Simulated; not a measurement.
**InP (F-43m): Se_P, q = 0**

How does the lattice of InP (F-43m) respond to Se_P at charge 0, and which states lie at the filling edge? The model is a cell of 54 host atoms with 1 P taken out and 1 Se put in.

Calculated with an electronic-structure code; plane-wave PAW DFT, r2SCAN; relaxation of all atoms of a supercell; PAW set soft_1.

The cell holds 54 atoms: 27 In, 26 P and 1 Se. Cell: a = 12.532 Å, b = 12.532 Å, c = 12.532 Å, α = 60.0°, β = 60.0°, γ = 60.0°. It derives from InP (space group F-43m). Nearest the centre at fractional (0.417, 0.417, 0.417): Se28 at 0.00 Å, In27 at 2.56 Å, In29 at 2.56 Å, In33 at 2.56 Å, In45 at 2.56 Å, P30 at 4.18 Å, P32 at 4.18 Å, P12 at 4.18 Å.

Structure file:

```xyz
54
Lattice="0.0000 8.8613 8.8613 8.8613 0.0000 8.8613 8.8613 8.8613 0.0000" Properties=species:S:1:pos:R:3 pbc="T T T"
In    0.0000    0.0000    0.0000
P     1.4769    1.4769    1.4769
In    2.9538    2.9538    0.0000
P     4.4307    4.4307    1.4769
In    5.9076    5.9076    0.0000
P     7.3844    7.3844    1.4769
In    2.9538    0.0000    2.9538
P     4.4307    1.4769    4.4307
In    5.9076    2.9538    2.9538
P     7.3844    4.4307    4.4307
In    8.8613    5.9076    2.9538
P    10.3382    7.3844    4.4307
In    5.9076    0.0000    5.9076
P     7.3844    1.4769    7.3844
In    8.8613    2.9538    5.9076
P    10.3382    4.4307    7.3844
In   11.8151    5.9076    5.9076
P    13.2920    7.3844    7.3844
In    0.0000    2.9538    2.9538
P     1.4769    4.4307    4.4307
In    2.9538    5.9076    2.9538
P     4.4307    7.3844    4.4307
In    5.9076    8.8613    2.9538
P     7.3844   10.3382    4.4307
In    2.9538    2.9538    5.9076
P     4.4307    4.4307    7.3844
In    5.9076    5.9076    5.9076
Se    7.3844    7.3844    7.3844
In    8.8613    8.8613    5.9076
P    10.3382   10.3382    7.3844
In    5.9076    2.9538    8.8613
P     7.3844    4.4307   10.3382
In    8.8613    5.9076    8.8613
P    10.3382    7.3844   10.3382
In   11.8151    8.8613    8.8613
P    13.2920   10.3382   10.3382
In    0.0000    5.9076    5.9076
P     1.4769    7.3844    7.3844
In    2.9538    8.8613    5.9076
P     4.4307   10.3382    7.3844
In    5.9076   11.8151    5.9076
P     7.3844   13.2920    7.3844
In    2.9538    5.9076    8.8613
P     4.4307    7.3844   10.3382
In    5.9076    8.8613    8.8613
P     7.3844   10.3382   10.3382
In    8.8613   11.8151    8.8613
P    10.3382   13.2920   10.3382
In    5.9076    5.9076   11.8151
P     7.3844    7.3844   13.2920
In    8.8613    8.8613   11.8151
P    10.3382   10.3382   13.2920
In   11.8151   11.8151   11.8151
P    13.2920   13.2920   13.2920
```

The host's dielectric constants go in as inputs: 11.88 for the electrons alone, 14.87 with the ions, computed on the host (DFPT, PBEsol, on the r2SCAN cell), and a cell off the functional's own equilibrium shifts the ionic part.

The cell's shortest repeat is 12.5 Å.

The run is spin-polarised, with the moment locked to 1 μB.

```
charge                                                                 : 0
total moment                                                           : 1.00 μB, locked in the input
energy gained in the first finished relaxation of this state as set up : 1.04 eV, from the randomly displaced start
largest displacement from the ideal sites                              : 0.15 Å
neighbours of Se28                                                     : In 2.71, In 2.71, In 2.71, In 2.71, P 4.19, P 4.19, P 4.19, P 4.19, P 4.19, P 4.19, P 4.19, P 4.19, P 4.20, P 4.20 Å
move of Se28 off its site                                              : 0.00 Å
```

**Reading.** At charge 0 the cell relaxes by 1.04 eV from its start (a figure that depends in part on that start) in its first finished relaxation; after the last one (r2SCAN) atoms stand up to 0.15 Å from the ideal sites. The energy fell by 1.038 eV from the randomly displaced start; against the sites as typed, In29 ends farthest off, by 0.15 Å, once the mean shift is taken out. The character of the states at the filling edge was not obtained, because no run with that analysis finished for this charge. Keep in mind: r2SCAN makes the gap too small and tends to spread out bound carriers; spin–orbit coupling, which can matter with heavy atoms, is left out.

What was the input of the first run?

The input that was used:

File q0_M1.relax/input.yaml:

```yaml
crystal:
  lattice:
    - [0.0, 2.95377763, 2.95377763]
    - [2.95377763, 0.0, 2.95377763]
    - [2.95377763, 2.95377763, 0.0]
  atoms:
    - { symbol: In, position: [0.0, 0.0, 0.0] }
    - { symbol: P, position: [0.25, 0.25, 0.25] }
  supercell: [3, 3, 3]
  defects: [{ substitution: { at: 27, symbol: Se } }]
basis:
  ecutwfc: 500
  xc_grid: 2
hamiltonian:
  xc: r2scan
  pseudopotentials: { kind: paw, paw: { folder: soft_1 } }
kpoints:
  mp_grid: { grid: [2, 2, 2], shift: [0.5, 0.5, 0.5] }
magnetization:
  spin_polarized: true
  initial_magnetization: 1
  spin_locking: { lock_magnetization: hard }
scf:
  occupations: { method: fixed }
  max_iter: 80
output:
  forces: true
  charged_corrections:
    epsilon: 11.88
    static_epsilon: 14.87
    defect_position: [0.416667, 0.416667, 0.416667]
relax:
  f_tol: 0.02
  max_steps: 60
  random_displacement: { amplitude: 0.05, seed: 5613 }
checkpoint:
  write: "../q0_M1.relax.run"
  compress: false
  write_wavefunctions: false
  write_every: 100000
```

Command:

```
$ dft run input.yaml --threads 8 --pin off --max-ram 18841MiB --backend cpu --events-out ev --progress --plain --runs-dir out
```

Run time: 15 min on 8 threads of Arm Neoverse V1, shared host (relaxation of atoms, r2SCAN, spin-polarised, In27P26Se, 54 atoms, k-mesh 2×2×2, cutoff 500 eV).

[Logs are printed without paths, hosts, clocks, repeated set-up lines and the standing remarks that a program may print on its own settings, such as how far it seeks lower states.]

[Hosts, paths, dates, database ids (printed as entryN), source tags and the programs' standing remarks are cut or masked in the printed files.]

[A defect's name tells the site on which it was built; relaxed atoms can leave that site.]

[For some hosts the program warned that the k-mesh of the response run may be too coarse for force constants and the static dielectric constant; such warnings are not shown here.]
